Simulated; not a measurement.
# Simulated STM of 1T-NiI2, 3 layers, AA, part 2 of 5

Aim: Tersoff-Hamann images and vacuum spectra of 1T-NiI2, 3 layers, AA.

Plane-wave DFT, PBE-D4, built-in PAW (the session's first sound run).

So far. Step 2 (Relaxing the slab): The lattice constant a goes from 3.970 to 3.905 Å.

### Step 3. Band densities for the images

This step: plane-wave DFT, PBE-D4, built-in PAW; Tersoff-Hamann images.

In the Tersoff-Hamann model the current follows the density of the states between the Fermi level and the bias, at the tip's place. That density is a faint tail, so the mesh is dense, empty bands are added and converged tightly, and narrow windows give the spectrum.

The cell differs from the one that the last finished run ended in (c 58.610 → 32.538 Å).

The input, input.yaml:

```yaml
crystal:
  lattice:
    - [3.9046765168, 0.0, 0.0]
    - [-1.9523382584, 3.3815490571, 0.0]
    - [0.0, 0.0, 32.5382235525]
  atoms:
    - { symbol: I, position: [0.6666666667, 0.3333333333, 0.2612312251], spin: 0.22 }
    - { symbol: Ni, position: [0.0, 0.0, 0.3076835635], spin: 1.23 }
    - { symbol: I, position: [0.3333333333, 0.6666666667, 0.3539161678], spin: 0.21 }
    - { symbol: I, position: [0.6666666667, 0.3333333333, 0.4538786545], spin: -0.2 }
    - { symbol: Ni, position: [0.0, 0.0, 0.5], spin: -1.2 }
    - { symbol: I, position: [0.3333333333, 0.6666666667, 0.5461213455], spin: -0.2 }
    - { symbol: I, position: [0.6666666667, 0.3333333333, 0.6460838322], spin: 0.21 }
    - { symbol: Ni, position: [0.0, 0.0, 0.6923164365], spin: 1.23 }
    - { symbol: I, position: [0.3333333333, 0.6666666667, 0.7387687749], spin: 0.22 }
magnetization:
  spin_polarized: true
kpoints:
  mp_grid: { grid: [18, 18, 1] }
hamiltonian:
  xc: pbe
  dispersion: d4
scf:
  occupations: { method: fermi_dirac, width: 0.05 }
  convergence: { dr2_threshold: 1.0e-09 }
  n_extra_bands: 16
efield:
  axis: 3
  dipole_correction: true
  ramp_position: 0.97
  ramp_width: 0.06
output:
  band_densities:
    - { e_range: [-1.2, 0] }
    - { e_range: [-2.0, 0] }
    - { e_range: [-2.8, 0] }
    - { e_range: [0, 1.2] }
    - { e_range: [0, 2.0] }
    - { e_range: [0, 2.8] }
    - { e_range: [-3.0, -2.8] }
    - { e_range: [-2.8, -2.6] }
    - { e_range: [-2.6, -2.4] }
    - { e_range: [-2.4, -2.2] }
    - { e_range: [-2.2, -2.0] }
    - { e_range: [-2.0, -1.8] }
    - { e_range: [-1.8, -1.6] }
    - { e_range: [-1.6, -1.4] }
    - { e_range: [-1.4, -1.2] }
    - { e_range: [-1.2, -1.0] }
    - { e_range: [-1.0, -0.8] }
    - { e_range: [-0.8, -0.6] }
    - { e_range: [-0.6, -0.4] }
    - { e_range: [-0.4, -0.2] }
    - { e_range: [-0.2, 0.0] }
    - { e_range: [0.0, 0.2] }
    - { e_range: [0.2, 0.4] }
    - { e_range: [0.4, 0.6] }
    - { e_range: [0.6, 0.8] }
    - { e_range: [0.8, 1.0] }
    - { e_range: [1.0, 1.2] }
    - { e_range: [1.2, 1.4] }
    - { e_range: [1.4, 1.6] }
    - { e_range: [1.6, 1.8] }
    - { e_range: [1.8, 2.0] }
    - { e_range: [2.0, 2.2] }
    - { e_range: [2.2, 2.4] }
    - { e_range: [2.4, 2.6] }
    - { e_range: [2.6, 2.8] }
    - { e_range: [2.8, 3.0] }
  band_residual_tolerance: 0.0001
  dos: { projected: true, e_range: [-5, 4] }
  write_potential: true
  write_density: true
  volumetric_format: npy
```

The run is started by

```console
$ dft run input.yaml --threads 4 --pin off --max-ram 12288MiB --backend cpu --events-out ev --progress --plain --runs-dir out
```

Numbers of over 12 decimals in the logs are rounded to 6 here.

What it wrote:

```text
Warning: the band count 94 (scf.n_extra_bands) hosts the net moment |M| = 1.7200 μB (N_el = 156) but caps the reachable moment at 2·n_bands − N_el = 32.0000 μB, below the 97 bands that the automatic rule leaves for it — a moment growing past the seed, or the majority channel's smearing tail, pins there with fewer empty majority states than that count leaves; raise or omit scf.n_extra_bands unless the cap is intended
[...]
Crystal: 9 atoms, lattice volume = 429.630 Å³
Basis set: ecut = 420 eV, 8509 PW (Γ)
Bands: 94, of which v1, the nominal top of the filled ones, is band 78 counted from 1 (77 counted from 0)
Symmetry: 6 space group operations
k-points: 37 of 324 (time reversal used)
[...]
Starting moments: Σ|m| = 4.92 μB on 9 of 9 sites
[...]
SCF iter   1: F=—  HF=-62595.813074 eV  |F-HF|=—  |Δ(HF+E_count)|=         —  Δρ=2.40e-2 (↑2.37e-2 ↓2.40e-2)  dr2=5.16e0  dr2_m=6.61e-1  M=1.951 μB ∫|m|=5.516 μB  β_m=1.00  ethr=3.10e-3  p=-0.000 e·Å  D=-1.89e-14 V/Å  ΔV_dip=0.00 eV  dr2_dipole=2.75e-10  V_vac-E_F(+/−)=5.20/5.20 eV  ⟨swp⟩=9.9  Hψ=32589  notcnv=0  defer=217
[...]
efield: sawtooth ramp at fractional position 0.9700 (set: `efield.ramp_position`, or a place that a band, a saddle search or an elastic batch's reference lends), width 0.0600; the density the first Hamiltonian is built on has a dipole p = -0.000 e·Å; the dipole correction subtracts the counter field D = -1.89e-14 V/Å, which shifts the + side's vacuum level by +0.00 eV against the − side's; the planar-averaged density in the ramp window peaks in size at 1.6e-5 e/Å³
[...]
spin=Collinear: LDOS preconditioning applied to the charge; magnetization (m = ρ↑ − ρ↓) channel mixes plain (no charge-response kernel on spin).
SCF iter   2: F=—  HF=-62598.170440 eV  |F-HF|=—  |Δ(HF+E_count)|=    2.36e0  Δρ=1.12e-2 (↑1.12e-2 ↓1.04e-2)  dr2=6.37e-1  dr2_m=8.97e-2  M=1.995 μB ∫|m|=5.861 μB  β_m=1.00  ethr=3.10e-3  p=-0.000 e·Å  D=-3.72e-5 V/Å  ΔV_dip=0.00 eV  dr2_dipole=2.87e-7  V_vac-E_F(+/−)=4.82/4.82 eV  ⟨swp⟩=3.0  Hψ=10513  notcnv=0  defer=506  κ⁻¹=1.0e0(r=1)
[...]
density mixer auto → broyden: gapped, with many states about μ (density of states about μ 0.81 of a free-electron gas's, 112 screened modes)
SCF iter   3: F=—  HF=-62599.599824 eV  |F-HF|=—  |Δ(HF+E_count)|=    1.43e0  Δρ=6.78e-3 (↑6.53e-3 ↓6.78e-3)  dr2=3.06e-1  dr2_m=2.33e-2  M=1.996 μB ∫|m|=5.919 μB  β_m=1.00  ethr=4.08e-4  p=0.000 e·Å  D=5.66e-7 V/Å  ΔV_dip=-0.00 eV  dr2_dipole=4.07e-11  V_vac-E_F(+/−)=4.85/4.85 eV  ⟨swp⟩=3.0  Hψ=9674  notcnv=0  defer=502  κ⁻¹=7.4e-2(r=2)
[...]
SCF iter  19: F=-62600.944226 eV  HF=-62600.944226 eV  |F-HF|=4.37e-10  |Δ(HF+E_count)|=  1.31e-10  Δρ=1.19e-7 (↑1.19e-7 ↓1.14e-7)  dr2=1.86e-10  dr2_m=9.89e-12  M=1.994 μB ∫|m|=5.902 μB  ethr=1.00e-12  p=0.000 e·Å  D=3.77e-10 V/Å  ΔV_dip=-0.00 eV  dr2_dipole=4.57e-17  V_vac-E_F(+/−)=4.97/4.97 eV  ⟨swp⟩=16.3  Hψ=32129  notcnv=0
SCF 1 converged in 19 iterations: F = -62600.944226 eV  dr2 = 1.86e-10
[...]
this state was not tested for a lower state beside it, because the mixer in use, unlike msr1, does not test its closes by its own steps (another_mixer; see scf.mixing.algorithm and scf.lower_state_search)
SCF converged after 19 iterations
Magnetization: 1.9939 μB (78.9970 up, 77.0030 down)
Absolute magnetization: 5.9056 μB (∫|ρ↑−ρ↓|, with the PAW one-centre terms)
[...]
Per-site moments (μB) at R_I (Å): [(0.216279, 1.119596), (1.229198, 1.117956), (0.207359, 1.117956), (-0.199406, 1.117128), (-1.198852, 1.117128), (-0.199406, 1.117128), (0.207359, 1.117956), (1.229198, 1.117956), (0.216279, 1.119596)]
Free energy (F): -62600.944226 eV
[...]
Internal energy: -62600.941079 eV  (E = F + TS)
E sigma→0 (E₀):  -62600.942652 eV
Entropy (-TS):   -0.003146 eV (-0.350 meV/atom)
Fermi energy:    3.220245 eV
Dipole field:    D = 0.000000 V/Å  (p = 0.000000 e·Å, saw-weighted, corrected)
Work function:   Φ+ = 4.9678 eV   Φ− = 4.9678 eV
Levels:          The Fermi level and band energies are counted from a zero that moves with the ramp; work functions are not
[...]
--- Band table (eV; the first three rows and the last of 74) ---
  k-point 0 ↑: bands = [... 74 lower, 2.3254, 3.0786, 3.0786, 3.0870, 3.0870, 4.1113, 4.1113, 6.8440, ... 12 higher]
  k-point 1 ↑: bands = [... 74 lower, 2.3700, 2.9463, 2.9502, 3.0570, 3.0667, 3.9940, 4.0941, 6.9904, ... 12 higher]
  k-point 2 ↑: bands = [... 74 lower, 2.3764, 2.6109, 2.6964, 3.0034, 3.0162, 3.7536, 4.0522, 7.3130, ... 12 higher]
  k-point 36 ↓: bands = [... 74 lower, 2.0048, 2.2671, 2.2671, 3.5375, 3.5375, 3.6158, 3.6158, 6.3656, ... 12 higher]
--- Band densities, each state counted as filled ---
  window                                       electrons  max residual (eV)  cut levels
  e_range: [-1.2, 0]                 5.095679 + 4.114198             2.1e-6           0
  e_range: [-2, 0]                 10.771605 + 10.870370             2.1e-6           0
  e_range: [-2.8, 0]               17.429012 + 17.129630             2.1e-6           0
  e_range: [0, 1.2]                  2.000000 + 4.000000             4.9e-5           0
  e_range: [0, 2]                    2.000000 + 4.000000             4.9e-5           0
  e_range: [0, 2.8]                  2.092593 + 4.027778             4.9e-5           0
  e_range: [-3, -2.8]                1.191358 + 1.296296             2.1e-6           0
  e_range: [-2.8, -2.6]              1.549383 + 2.117284             2.1e-6           0
  e_range: [-2.6, -2.4]              1.086420 + 1.108025             2.0e-6           0
  e_range: [-2.4, -2.2]              1.540123 + 1.283951             2.0e-6           0
  e_range: [-2.2, -2]                2.481481 + 1.750000             1.9e-6           0
  e_range: [-2, -1.8]                1.675926 + 1.234568             1.6e-6           0
  e_range: [-1.8, -1.6]              1.148148 + 0.888889             1.8e-6           0
  e_range: [-1.6, -1.4]              1.429012 + 2.175926             1.4e-6           0
  e_range: [-1.4, -1.2]              1.422840 + 2.456790             1.8e-6           0
  e_range: [-1.2, -1]                1.024691 + 1.450617             2.0e-6           0
  e_range: [-1, -0.8]                1.317901 + 1.120370             2.0e-6           0
  e_range: [-0.8, -0.6]              1.592593 + 0.879630             1.7e-6           0
  e_range: [-0.6, -0.4]              0.685185 + 0.453704             1.9e-6           0
  e_range: [-0.4, -0.2]              0.425926 + 0.185185             2.1e-6           0
  e_range: [-0.2, 0]                 0.049383 + 0.024691             1.9e-6           0
  e_range: [0, 0.2]                  0.000000 + 0.018519             2.8e-6           0
  e_range: [0.2, 0.4]                0.512346 + 1.265432             4.4e-6           0
  e_range: [0.4, 0.6]                1.009259 + 1.629630             4.9e-5           0
  e_range: [0.6, 0.8]                0.416667 + 0.925926             7.4e-6           0
  e_range: [0.8, 1]                  0.061728 + 0.160494             3.7e-6           0
  e_range: [1, 1.2]                  0.000000 + 0.000000                  -           0
  e_range: [1.2, 1.4]                0.000000 + 0.000000                  -           0
  e_range: [1.4, 1.6]                0.000000 + 0.000000                  -           0
  e_range: [1.6, 1.8]                0.000000 + 0.000000                  -           0
  e_range: [1.8, 2]                  0.000000 + 0.000000                  -           0
  e_range: [2, 2.2]                  0.000000 + 0.000000                  -           0
  e_range: [2.2, 2.4]                0.000000 + 0.000000                  -           0
  e_range: [2.4, 2.6]                0.000000 + 0.000000                  -           0
  e_range: [2.6, 2.8]                0.092593 + 0.027778             2.7e-6           0
  e_range: [2.8, 3]                  0.148148 + 0.120370             3.4e-6           0
```

The job ended after 3 min (4 threads of Arm Neoverse V2, shared host; peak memory 3.3 GiB; 12 min of CPU time).

This step gave:

```yaml
energy_at_zero_smearing: -62600.9427 eV
total_moment: 1.994 μB
dipole_along_the_normal: 1.56e-8 e·Å
decay_constant_at_minus_1p2_v: 1.337 Å⁻¹
decay_constant_at_minus_2_v: 1.340 Å⁻¹
decay_constant_at_minus_2p8_v: 1.370 Å⁻¹
decay_constant_at_plus_1p2_v: 1.227 Å⁻¹
decay_constant_at_plus_2_v: 1.227 Å⁻¹
decay_constant_at_plus_2p8_v: 1.216 Å⁻¹
```

Tip height over the top atom over a1 and a2. Constant current at the density 1.560e-06 e/Å^3, sample bias +1.2 V, tip polarisation 0.4 along the up spin.

Values in Å, 12 rows by 16 columns, each cell a mean:
```
4.46 4.47 4.48 4.50 4.51 4.53 4.54 4.54 4.54 4.53 4.52 4.51 4.49 4.47 4.46 4.45
4.47 4.49 4.51 4.53 4.55 4.56 4.57 4.57 4.56 4.55 4.53 4.51 4.49 4.47 4.46 4.46
4.49 4.51 4.53 4.56 4.58 4.59 4.59 4.59 4.57 4.56 4.53 4.51 4.48 4.47 4.46 4.47
4.50 4.53 4.55 4.58 4.59 4.60 4.60 4.59 4.57 4.55 4.52 4.49 4.47 4.46 4.46 4.48
4.51 4.54 4.57 4.59 4.59 4.60 4.59 4.57 4.55 4.52 4.49 4.47 4.45 4.45 4.46 4.48
4.52 4.55 4.57 4.58 4.58 4.58 4.57 4.54 4.52 4.49 4.46 4.44 4.44 4.44 4.46 4.49
4.52 4.54 4.55 4.56 4.56 4.55 4.53 4.51 4.48 4.45 4.43 4.42 4.42 4.44 4.46 4.49
4.51 4.52 4.53 4.53 4.53 4.51 4.49 4.47 4.45 4.43 4.41 4.41 4.42 4.44 4.46 4.49
4.49 4.50 4.50 4.50 4.49 4.48 4.46 4.44 4.43 4.42 4.42 4.42 4.43 4.45 4.46 4.48
4.47 4.48 4.48 4.47 4.47 4.46 4.45 4.44 4.44 4.43 4.43 4.44 4.44 4.45 4.46 4.47
4.46 4.46 4.46 4.46 4.46 4.46 4.46 4.47 4.47 4.47 4.46 4.46 4.46 4.46 4.46 4.46
4.45 4.46 4.46 4.47 4.48 4.49 4.50 4.50 4.50 4.50 4.50 4.49 4.48 4.47 4.46 4.46
```
Columns: a1 from 0 to 0.963; rows upwards: a2 from 0 to 0.963.

Tip height over the top atom over a1 and a2. Constant current at the density 9.695e-05 e/Å^3, sample bias +2 V.

Values in Å, 12 rows by 16 columns, each cell a mean:
```
2.83 2.87 2.92 2.97 3.02 3.05 3.08 3.09 3.09 3.07 3.04 3.00 2.95 2.90 2.85 2.83
2.89 2.94 2.99 3.05 3.10 3.13 3.14 3.14 3.13 3.11 3.06 3.01 2.96 2.90 2.86 2.85
2.95 3.01 3.06 3.12 3.15 3.17 3.18 3.17 3.15 3.11 3.06 3.00 2.94 2.89 2.87 2.89
3.00 3.06 3.11 3.16 3.18 3.20 3.19 3.18 3.14 3.10 3.04 2.98 2.92 2.89 2.89 2.93
3.04 3.09 3.14 3.17 3.19 3.19 3.18 3.15 3.11 3.05 2.99 2.93 2.89 2.88 2.91 2.97
3.05 3.10 3.14 3.16 3.17 3.16 3.14 3.10 3.05 2.99 2.92 2.88 2.85 2.88 2.93 2.99
3.05 3.08 3.11 3.12 3.12 3.10 3.07 3.02 2.97 2.91 2.86 2.83 2.83 2.88 2.93 2.99
3.02 3.04 3.06 3.06 3.05 3.03 2.99 2.94 2.89 2.84 2.81 2.81 2.83 2.88 2.92 2.97
2.97 2.98 2.99 2.98 2.97 2.94 2.91 2.88 2.85 2.82 2.81 2.82 2.84 2.88 2.91 2.94
2.91 2.91 2.91 2.91 2.90 2.89 2.88 2.87 2.87 2.86 2.86 2.87 2.87 2.88 2.89 2.90
2.85 2.85 2.86 2.87 2.88 2.90 2.92 2.93 2.94 2.94 2.93 2.92 2.90 2.89 2.87 2.86
2.82 2.83 2.86 2.90 2.93 2.97 3.00 3.01 3.02 3.01 2.99 2.97 2.93 2.89 2.86 2.83
```
Columns: a1 from 0 to 0.963; rows upwards: a2 from 0 to 0.963.

Tip height over the top atom over a1 and a2. Constant current at the density 2.466e-06 e/Å^3, sample bias +2 V.

Ten even steps from '_' (4.41 Å) to '@' (4.60 Å):
```
::::::------====++++++**********++++++====------::::::
::::----====++++******########******++++====----::::::
::----====++++****##############****++++====----::::::
----====++****####%%%%%%%%%%%%####****++====----::::::
----==++****####%%%%%%@@%%%%%%####****++==----::::::::
--==++++**##%%%%@@@@@@@@@@@@%%%%##**++++==----::::::--
====++**####%%@@@@@@@@@@@@@@%%####**++====----::::----
==++****##%%@@@@@@@@@@@@@@@@%%##****++==----::::::----
==++**##%%%%@@@@@@@@@@@@@@%%%%##**++==----::::::::----
++++**##%%%%@@@@@@@@@@@@%%%%##**++++==--::::::::::--==
++**####%%@@@@@@@@@@@@@@%%####**++==--::::::::::::--==
++**####%%%%@@@@@@@@%%%%####**++==--::::......::::--==
++**####%%%%@@@@@@%%%%####**++==--::::........::::--==
++**####%%%%%%%%%%%%####**++==--::::....__....::::--==
++****######%%######****++==--::::..________..::::--==
++++****########****++++==--::::..__________..::::--==
++++**************++++==--::::..____________..::::--==
==++++++****++++++====--::::..______________..::::--==
====++++++++++====----::::....____________....::::----
================----::::....______________....::::----
----======--------::::::......________......::::::----
----------------::::::::..................::::::::----
----------::::::::::::::::::::::::::::::::::::::::::::
::::::::::::::::::::::::::::::::::::::::::::::::::::::
::::::::::::::--------------------------------::::::::
::::::::::::--------==================--------::::::::
::::::::------======++++++++++++++++======------::::::
```
Columns: a1 from 0 to 0.963; rows upwards: a2 from 0 to 0.963.

Tip height over the top atom over a1 and a2. Constant current at the density 2.683e-04 e/Å^3, sample bias -2 V, tip polarisation 0.4 along the up spin.

Values in Å, 12 rows by 16 columns, each cell a mean:
```
2.75 2.81 2.88 2.95 3.02 3.06 3.09 3.11 3.10 3.08 3.04 2.99 2.93 2.85 2.78 2.74
2.83 2.90 2.98 3.06 3.11 3.15 3.17 3.17 3.15 3.12 3.07 3.01 2.93 2.85 2.79 2.78
2.92 3.00 3.07 3.13 3.18 3.20 3.21 3.20 3.18 3.13 3.07 3.00 2.91 2.84 2.82 2.84
2.99 3.07 3.13 3.18 3.22 3.23 3.23 3.21 3.17 3.11 3.04 2.96 2.89 2.84 2.85 2.91
3.04 3.11 3.16 3.20 3.22 3.22 3.21 3.18 3.13 3.06 2.98 2.91 2.85 2.84 2.89 2.96
3.06 3.12 3.16 3.19 3.20 3.19 3.16 3.12 3.06 2.98 2.91 2.84 2.82 2.85 2.91 2.98
3.05 3.10 3.13 3.14 3.14 3.12 3.08 3.03 2.97 2.89 2.83 2.79 2.80 2.85 2.92 2.99
3.02 3.05 3.07 3.07 3.06 3.03 2.98 2.93 2.87 2.81 2.77 2.76 2.79 2.85 2.91 2.96
2.95 2.96 2.97 2.96 2.95 2.92 2.88 2.84 2.81 2.78 2.77 2.78 2.81 2.84 2.88 2.92
2.86 2.87 2.87 2.86 2.85 2.85 2.84 2.84 2.84 2.83 2.83 2.83 2.83 2.84 2.84 2.85
2.78 2.78 2.79 2.81 2.84 2.86 2.89 2.91 2.92 2.92 2.91 2.89 2.87 2.84 2.81 2.79
2.73 2.75 2.79 2.85 2.90 2.95 2.99 3.01 3.02 3.01 2.99 2.95 2.90 2.84 2.79 2.75
```
Columns: a1 from 0 to 0.963; rows upwards: a2 from 0 to 0.963.

Density over a1 and a2. Constant height 4.5 Å over the top atom, sample bias -2 V.

Values in units of 1e-6 e/Å³, 12 rows by 16 columns, each cell a mean:
```
3.6 3.7 3.9 4.2 4.5 4.7 4.9 5.0 5.0 4.8 4.6 4.4 4.1 3.8 3.7 3.6
3.8 4.0 4.3 4.7 5.0 5.3 5.4 5.4 5.3 5.1 4.8 4.4 4.1 3.8 3.7 3.7
4.1 4.4 4.8 5.2 5.5 5.7 5.8 5.7 5.5 5.2 4.8 4.4 4.1 3.8 3.8 3.8
4.4 4.7 5.2 5.6 5.8 6.0 5.9 5.7 5.4 5.0 4.6 4.2 4.0 3.8 3.9 4.0
4.6 5.0 5.4 5.7 5.9 5.9 5.8 5.5 5.1 4.7 4.3 4.0 3.8 3.8 4.0 4.2
4.7 5.1 5.4 5.6 5.7 5.6 5.4 5.0 4.7 4.3 4.0 3.8 3.7 3.8 4.0 4.3
4.7 4.9 5.1 5.2 5.2 5.1 4.8 4.5 4.2 4.0 3.8 3.7 3.7 3.8 4.0 4.3
4.5 4.6 4.7 4.8 4.7 4.5 4.3 4.1 3.9 3.7 3.6 3.6 3.7 3.8 4.0 4.2
4.2 4.2 4.3 4.2 4.2 4.1 3.9 3.8 3.7 3.6 3.6 3.6 3.7 3.8 3.9 4.1
3.9 3.9 3.9 3.9 3.9 3.8 3.8 3.8 3.8 3.8 3.8 3.8 3.8 3.8 3.8 3.9
3.7 3.7 3.7 3.7 3.8 3.9 4.0 4.0 4.1 4.1 4.0 4.0 3.9 3.8 3.8 3.7
3.6 3.6 3.7 3.9 4.0 4.2 4.4 4.4 4.5 4.4 4.3 4.2 4.0 3.8 3.7 3.6
```
Columns: a1 from 0 to 0.963; rows upwards: a2 from 0 to 0.963.

Local density of states 4 A over the top atom against energy, zero at the Fermi level of the run, which the smearing sets inside the gap; values in e/(Å³ eV):

```csv
energy (eV),mean over the cell,over I (atom 9),over Ni (atom 8)
-2.90,2.6e-6,4.6e-6,1.4e-6
-2.70,2.9e-6,6.0e-6,1.0e-6
-2.50,3.3e-6,7.9e-6,1.0e-6
-2.30,3.8e-6,8.1e-6,1.6e-6
-2.10,6.6e-6,1.2e-5,3.9e-6
-1.90,7.3e-6,1.2e-5,4.8e-6
-1.70,1.4e-5,1.9e-5,1.0e-5
-1.50,1.0e-5,1.5e-5,7.3e-6
-1.30,8.5e-6,1.2e-5,6.3e-6
-1.10,1.4e-5,1.8e-5,1.1e-5
-0.90,1.2e-5,1.8e-5,9.0e-6
-0.70,1.6e-5,2.9e-5,1.2e-5
-0.50,1.9e-6,2.6e-6,1.5e-6
-0.30,3.6e-7,3.1e-7,2.9e-7
-0.10,3.6e-9,9.2e-19,3.1e-19
0.10,1.8e-7,1.8e-7,1.2e-7
0.30,2.0e-5,2.2e-5,1.7e-5
0.50,1.9e-5,3.2e-5,1.6e-5
0.70,2.9e-6,4.1e-6,2.6e-6
0.90,5.9e-8,4.1e-8,3.9e-8
1.10,0,0,0
1.30,0,0,0
1.50,0,0,0
1.70,0,0,0
1.90,0,0,0
2.10,0,0,0
2.30,0,0,0
2.50,0,0,0
2.70,5.6e-6,1.6e-6,4.0e-6
2.90,1.3e-5,4.2e-6,1.0e-5
```

(Part 2 of 5 ends here.)

[Logs are printed without paths, hosts, clocks, repeated set-up lines and the standing remarks that a program may print on its own settings, such as how far it seeks lower states.]

[Hosts, paths, dates, database ids (printed as entryN), source tags and the programs' standing remarks are cut or masked in the printed files.]
